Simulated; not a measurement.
# Simulated STM of silicene, 2 layers, AA, part 2 of 2

Aim: Tersoff-Hamann images and vacuum spectra of silicene, 2 layers, AA.

Plane-wave DFT, LDA, built-in PAW (the session's first sound run).

So far, work function, upper face (eV): step 3 (band densities for the images) 4.82.

## 4. Another functional: hamiltonian.xc = "pbe"

This step: plane-wave DFT, PBE, built-in PAW; Tersoff-Hamann images, but for the change named below.

The geometry is kept and the functional is PBE; other changes against the main runs: but for the change named below files.

Input file input.yaml:

```yaml
crystal:
  lattice:
    - [3.7020422261, 0.0, 0.0]
    - [-1.851021113, 3.2060626137, 0.0]
    - [0.0, 0.0, 20.6129412689]
  atoms:
    - { symbol: Si, position: [0.6666666667, 0.3333333333, 0.4123623062] }
    - { symbol: Si, position: [0.3333333333, 0.6666666667, 0.4594628112] }
    - { symbol: Si, position: [0.6666666667, 0.3333333333, 0.5405371888] }
    - { symbol: Si, position: [0.3333333333, 0.6666666667, 0.5876376938] }
kpoints:
  mp_grid: { grid: [18, 18, 1] }
hamiltonian:
  xc: pbe
scf:
  occupations: { method: fermi_dirac, width: 0.05 }
  convergence: { dr2_threshold: 1.0e-09 }
  n_extra_bands: 10
efield:
  axis: 3
  dipole_correction: true
  ramp_position: 0.97
  ramp_width: 0.06
output:
  band_densities: [{ e_range: [-2.0, 0] }, { e_range: [0, 2.0] }]
  write_potential: true
  write_density: true
  volumetric_format: npy
```

Launch:

```sh
dft run input.yaml --threads 2 --pin off --max-ram 3072MiB --backend cpu --events-out ev --progress --plain --runs-dir out
```

Run time: 20 s. Hardware: 2 threads of Arm Neoverse N1, shared host; peak memory 0.49 GiB.

This step gave:

```yaml
energy_at_zero_smearing: -2541.1386 eV
work_function_upper_face: 4.614 eV
dipole_along_the_normal: 5.72e-6 e·Å
decay_constant_at_minus_2_v: 1.272 Å⁻¹
decay_constant_at_plus_2_v: 0.9645 Å⁻¹
```

Tip height over the top atom over a1 and a2. Constant current at the density 4.051e-04 e/Å^3, sample bias -2 V.

Ten even steps from '_' (2.75 Å) to '@' (3.21 Å):
```
::::::----==++++******######******++++==----::::::
::::----==++++**################**++++==----::::::
::----==++****####%%%%%%%%%%####****++==----::::::
----==++****##%%%%%%%%%%%%%%%%##****++==----::::::
--==++****##%%%%@@@@@@@@@@%%%%##****++==----::::--
==++++**##%%%%@@@@@@@@@@@@%%%%##**++++==--::::::--
==++**##%%%%@@@@@@@@@@@@@@%%%%##**++==----::::----
++**####%%@@@@@@@@@@@@@@@@%%####**++==--::::::--==
++**##%%%%@@@@@@@@@@@@@@%%%%##**++==--::::::::--==
++**##%%%%@@@@@@@@@@@@%%%%##**++==----::::::----==
**####%%%%@@@@@@@@@@%%%%####**++==--::....::--==++
**####%%%%@@@@@@@@%%%%####**++==--::......::--==++
**####%%%%%%%%%%%%%%####**++==--::........::--==++
****####%%%%%%%%####****++==--::..______..::--==++
++**##############**++++==--::..________..::--==++
++****************++====--::..__________..::--====
++++++******++++++==----::..____________..::----==
==++++++++++++====----::....__________....::----==
==============----::::......________......::::----
----------------::::::..................::::::----
------------::::::::::::::::::::::::::::::::::::--
::::::::::::::::::::------------------::::::::::::
::::::::::::::--------============--------::::::::
::::::::::------======++++++++++======------::::::
..::::::----====++++++********++++++====----::::::
```
Columns: a1 from 0 to 0.96; rows upwards: a2 from 0 to 0.96.

Tip height over the top atom over a1 and a2. Constant current at the density 6.266e-04 e/Å^3, sample bias +2 V.

Ten even steps from '_' (2.81 Å) to '@' (3.10 Å):
```
____..::--==++****##%%%%%%%%%%##****++==--::..____
__..::::==++****##%%%%%%%%%%%%##****++==::::..____
..::::--==++**##%%%%%%@@%%%%%%##**++==--::::......
::--====++**##%%%%@@@@@@@@%%%%##**++====--::......
--==++++**##%%%%@@@@@@@@@@%%%%##**++++==--::::::::
==++****##%%%%@@@@@@@@@@@@%%%%##****++==----------
++****##%%%%@@@@@@@@@@@@@@%%%%##****++============
****##%%%%@@@@@@@@@@@@@@@@%%%%##****++++======++++
####%%%%@@@@@@@@@@@@@@@@@@%%%%####****++++++++****
##%%%%%%@@@@@@@@@@@@@@@@%%%%%%####**************##
##%%%%@@@@@@@@@@@@@@@@@@%%%%######************####
%%%%%%%%@@@@@@@@@@@@%%%%%%%%########******########
%%%%%%%%%%%%%%%%%%%%%%%%%%########################
##%%%%%%%%%%%%%%%%%%%%############################
##################################################
##****************################################
******++++++************####################******
++++++====++++++++********##############********++
======--========++++******############******++++==
----::::------====++******##########******++====--
::::::::::::--====++****############****++====--::
..........::--====++****##########****++====--::..
______....::--==++****############****++==--::....
______....::--==++**##############**++==--::....__
______..::--==++**######%%%%######**++==--::..____
```
Columns: a1 from 0 to 0.96; rows upwards: a2 from 0 to 0.96.

The work function comes to 4.61 eV, -0.21 eV from the first level.

## 5. Another functional: hamiltonian.xc = "rpbe"

This step: plane-wave DFT, RPBE, built-in PAW; Tersoff-Hamann images, but for the change named below.

The geometry is kept and the functional is RPBE; other changes against the main runs: but for the change named below files.

input.yaml: that of step 4 with these lines changed.

```diff
@@ -13,3 +13,3 @@
 hamiltonian:
-  xc: pbe
+  xc: rpbe
 scf:
```

Wall time 20 s (2 threads); peak memory 0.49 GiB; 39 s of CPU time.

Numbers from this step:

| Item | Value |
| --- | --- |
| energy at zero smearing | -2553.5690 eV |
| work function, upper face | 4.527 eV |
| dipole along the normal | 2.69e-6 e·Å |
| decay constant at -2 V | 1.258 Å⁻¹ |
| decay constant at +2 V | 0.9035 Å⁻¹ |

Tip height over the top atom over a1 and a2. Constant current at the density 4.265e-04 e/Å^3, sample bias -2 V.

Ten even steps from '0' (2.74 Å) to '9' (3.21 Å):
```
1223345566677766655433221
2233456677777777665433222
2334566778888877665433222
3345677888888887765433222
3456778899999887765433223
4566788999999887665432223
4567889999999887654332233
5677899999999877654322234
5678899999998876543322334
5678899999988765443222344
6778899999887765432222345
6778899998877654321112345
6778888888776543211112345
6677888877665432100012345
5677777776554321000012345
5666776665443210000012344
5566666554432100000012344
4555555443321100000112334
4444444333221100001122333
3333333322221111111222233
3333332222222222222222223
2222222223333333333322222
2222222333444444443332222
1122233344455555444333222
1122334455566665554433221
```
Columns: a1 from 0 to 0.96; rows upwards: a2 from 0 to 0.96.

Tip height over the top atom over a1 and a2. Constant current at the density 7.836e-04 e/Å^3, sample bias +2 V.

Ten even steps from '_' (2.80 Å) to '@' (3.11 Å):
```
____..::--==++****####%%%%%%####****++==--::..____
__..::--==++****##%%%%%%%%%%%%##****++==--::..____
..::----++++**##%%%%%%%%%%%%%%##**++++----::......
::--==++++**##%%%%@@@@@@@@%%%%##**++++==--::......
--==++++**##%%%%@@@@@@@@@@%%%%##**++++==--::::::::
==++****##%%%%@@@@@@@@@@@@%%%%##****++==----------
++****##%%%%@@@@@@@@@@@@@@%%%%##****++====----====
****##%%%%@@@@@@@@@@@@@@@@%%%%##****++++======++++
**##%%%%@@@@@@@@@@@@@@@@@@%%%%##****++++++++++++**
####%%%%@@@@@@@@@@@@@@@@%%%%####****++++++++++****
##%%%%%%@@@@@@@@@@@@@@%%%%%%####****************##
##%%%%%%@@@@@@@@@@@@%%%%%%######**************####
##%%%%%%%%%%%%%%%%%%%%%%########************######
####%%%%%%%%%%%%%%%%##########**************######
############################****************######
**************************************************
******++++++**************************************
++++++++++++++++++++++**********************++++++
======--========++++++********************++++++==
--------------====++++******************++++====--
::::::::::::----==++++****************++++==----::
..........::----==++++****######****++++==----::..
______....::--==++++****########****++++==--::....
______....::--==++****##########****++==--::....__
______..::--==++****############****++==--::..____
```
Columns: a1 from 0 to 0.96; rows upwards: a2 from 0 to 0.96.

The work function comes to 4.53 eV, -0.29 eV from the first level.

## 6. Another functional: hamiltonian.xc = "hse06"

This step: plane-wave DFT, HSE06, built-in PAW; Tersoff-Hamann images, but for the change named below.

The geometry is kept and the functional is HSE06; other changes against the main runs: but for the change named below files and k-mesh 18×18×1 → 8×8×1.

input.yaml: that of step 5 with these lines changed.

```diff
@@ -11,5 +11,5 @@
 kpoints:
-  mp_grid: { grid: [18, 18, 1] }
+  mp_grid: { grid: [8, 8, 1] }
 hamiltonian:
-  xc: rpbe
+  xc: hse06
 scf:
```

Wall time 2 min (2 threads); peak memory 2.7 GiB.

The work function comes to 4.75 eV, -0.07 eV from the first level.

## 7. The same run with other settings

This step: plane-wave DFT, LDA, built-in PAW; Tersoff-Hamann images.

A run with a changed input: it repeats the earlier run that gave the images with kpoints.mp_grid.grid from [18, 18, 1] to [5, 5, 1]; its output block differs too.

input.yaml: that of step 6 with these lines changed.

```diff
@@ -11,5 +11,5 @@
 kpoints:
-  mp_grid: { grid: [8, 8, 1] }
+  mp_grid: { grid: [5, 5, 1] }
 hamiltonian:
-  xc: hse06
+  xc: lda
 scf:
```

Run time: 3.2 s. Hardware: 2 threads; peak memory 0.34 GiB.

```
                                  quantity  this run  earlier run  difference
            work function, upper face (eV)     5.014        4.820        0.19
              decay constant at -2 V (Å⁻¹)     1.300        1.298      0.0023
corrugation at -2 V, setpoint from 3 Å (Å)    0.4306       0.4226      0.0080
              decay constant at +2 V (Å⁻¹)     1.020        1.007       0.013
corrugation at +2 V, setpoint from 3 Å (Å)    0.2990       0.2494       0.050
```

What moves beyond 0.01 in its unit (for the dipole 0.5 % and 5e-5 e·Å, for corrugations under 0.1 Å a tenth of their size): work function, upper face (+0.194 eV), corrugation at +2 V, setpoint from 3 Å (+0.0497 Å) and decay constant at +2 V (+0.0133 Å⁻¹).

The change shows in the results, which are not taken further.

## 8. A changed input: scf.mixing.algorithm = "msr1" and scf.mixing.beta = 0.1

Another changed input: it repeats the earlier run that gave the images with scf.mixing.algorithm to msr1 and scf.mixing.beta to 0.1; its output block differs too.

input.yaml: that of step 7 with these lines changed.

```diff
@@ -11,3 +11,3 @@
 kpoints:
-  mp_grid: { grid: [5, 5, 1] }
+  mp_grid: { grid: [18, 18, 1] }
 hamiltonian:
@@ -18,2 +18,3 @@
   n_extra_bands: 10
+  mixing: { algorithm: msr1, beta: 0.1 }
 efield:
```

It took 20 s on 2 threads; peak memory 0.47 GiB; 38 s of CPU time.

Numbers from this step:

```yaml
energy_at_zero_smearing: -2432.3973 eV
work_function_upper_face: 4.819 eV
dipole_along_the_normal: 2.97e-6 e·Å
decay_constant_at_minus_2_v: 1.298 Å⁻¹
decay_constant_at_plus_2_v: 1.007 Å⁻¹
```

Tip height over the top atom over a1 and a2. Constant current at the density 4.050e-04 e/Å^3, sample bias -2 V.

Ten even steps from '0' (2.77 Å) to '9' (3.20 Å):
```
2223344566666666654433222
2233455667777776655433222
2334566778888877665433222
3345667888888887665433222
3456678899999887665433223
4456788999999887654432223
4567889999999887654332233
5667899999999876654322234
5678899999998876543222234
5678899999988765432222234
5678899999887655332112335
6678899998876654321112345
6678888888766543211112345
5677888877655432100012345
5667777766554321000012345
5666666665433210000012334
5556665554332100000012334
4455554443221100000112234
4444444332211100001112233
3333333322211111111122233
3333332222222222222222223
2222222222233333332222222
2222222333334444333332222
2222233344455555444333222
1222334455556655554433222
```
Columns: a1 from 0 to 0.96; rows upwards: a2 from 0 to 0.96.

Tip height over the top atom over a1 and a2. Constant current at the density 6.129e-04 e/Å^3, sample bias +2 V.

Ten even steps from '_' (2.83 Å) to '@' (3.08 Å):
```
____..::--==++****##%%%%%%%%%%##****++==--::..____
__....::--==++**##%%%%%%%%%%%%##**++==--::....____
..::::--==++**##%%%%%%@@%%%%%%##**++==--::::......
::----==++**##%%%%@@@@@@@@%%%%##**++==----::......
--====++**##%%%%@@@@@@@@@@%%%%##**++====--::::::::
==++++**##%%%%@@@@@@@@@@@@%%%%##**++++==----------
++****##%%%%@@@@@@@@@@@@@@%%%%##****++============
****##%%%%@@@@@@@@@@@@@@@@%%%%##****++++++++++++++
####%%%%@@@@@@@@@@@@@@@@@@%%%%####****++++++++****
##%%%%%%@@@@@@@@@@@@@@@@%%%%%%####**************##
%%%%%%@@@@@@@@@@@@@@@@@@%%%%%%######********######
%%%%%%%%@@@@@@@@@@@@%%%%%%%%%%##################%%
%%%%%%%%%%%%%%%%%%%%%%%%%%%%####################%%
%%%%%%%%%%%%%%%%%%%%%%%%%%######################%%
##################################%%%%############
##****************##############%%%%%%############
****++++++++++********########%%%%%%%%########****
++++========++++++******######%%%%%%######******++
====------======++++****################****++++==
----::::------==++++****##############****++++==--
::::..::::::--==++++****############****++++==--::
..........::--==++++**##############**++++==--::..
______....::--==++****############****++==--::....
______....::--==++**####%%%%%%####**++==--::....__
______..::--==++**####%%%%%%%%####**++==--::..____
```
Columns: a1 from 0 to 0.96; rows upwards: a2 from 0 to 0.96.

```
                                  quantity  this run  earlier run  difference
            work function, upper face (eV)     4.819        4.820     -8.9e-5
              decay constant at -2 V (Å⁻¹)     1.298        1.298      9.5e-6
corrugation at -2 V, setpoint from 3 Å (Å)    0.4226       0.4226      2.8e-6
              decay constant at +2 V (Å⁻¹)     1.007        1.007      5.4e-5
corrugation at +2 V, setpoint from 3 Å (Å)    0.2494       0.2494      2.6e-5
```

Nothing in the table moves by 0.01 in its unit. The run took 10 SCF cycles against 9.

## 9. Summary of results

```json
{"work function": "4.82 eV", "filled states, sample bias -1.2 V, setpoint the mean density at 3 Å": "corrugation 0.44 Å, highest over Si", "filled states, sample bias -1.2 V, setpoint the mean density at 5 Å": "corrugation 0.11 Å, highest over Si", "filled states, sample bias -2 V, setpoint the mean density at 3 Å": "corrugation 0.42 Å, highest over Si", "filled states, sample bias -2 V, setpoint the mean density at 5 Å": "corrugation 0.10 Å, highest over Si", "filled states, sample bias -2.8 V, setpoint the mean density at 3 Å": "corrugation 0.42 Å, highest over Si", "filled states, sample bias -2.8 V, setpoint the mean density at 5 Å": "corrugation 0.11 Å, highest over Si", "empty states, sample bias +1.2 V, setpoint the mean density at 3 Å": "corrugation 0.23 Å, highest over Si", "empty states, sample bias +1.2 V, setpoint the mean density at 5 Å": "corrugation 0.098 Å, highest over Si", "empty states, sample bias +2 V, setpoint the mean density at 3 Å": "corrugation 0.25 Å, highest over Si", "empty states, sample bias +2 V, setpoint the mean density at 5 Å": "corrugation 0.053 Å, highest over Si", "empty states, sample bias +2.8 V, setpoint the mean density at 3 Å": "corrugation 0.29 Å, highest over Si", "empty states, sample bias +2.8 V, setpoint the mean density at 5 Å": "corrugation 0.055 Å, highest over Si"}
```

**Reading.** The bright spots lie over Si in the filled states and over Si in the empty states, with corrugations from 0.053 to 0.44 Å. Between 3 and 5 Å the density falls as exp(−2κz) with κ from 0.90 to 1.30 Å⁻¹, so the current drops by a factor of 6.1 to 13 per ångström. The Tersoff-Hamann model takes an s-wave tip and leaves out forces between tip and sample.

[Logs are printed without paths, hosts, clocks, repeated set-up lines and the standing remarks that a program may print on its own settings, such as how far it seeks lower states.]

[Hosts, paths, dates, database ids (printed as entryN), source tags and the programs' standing remarks are cut or masked in the printed files.]
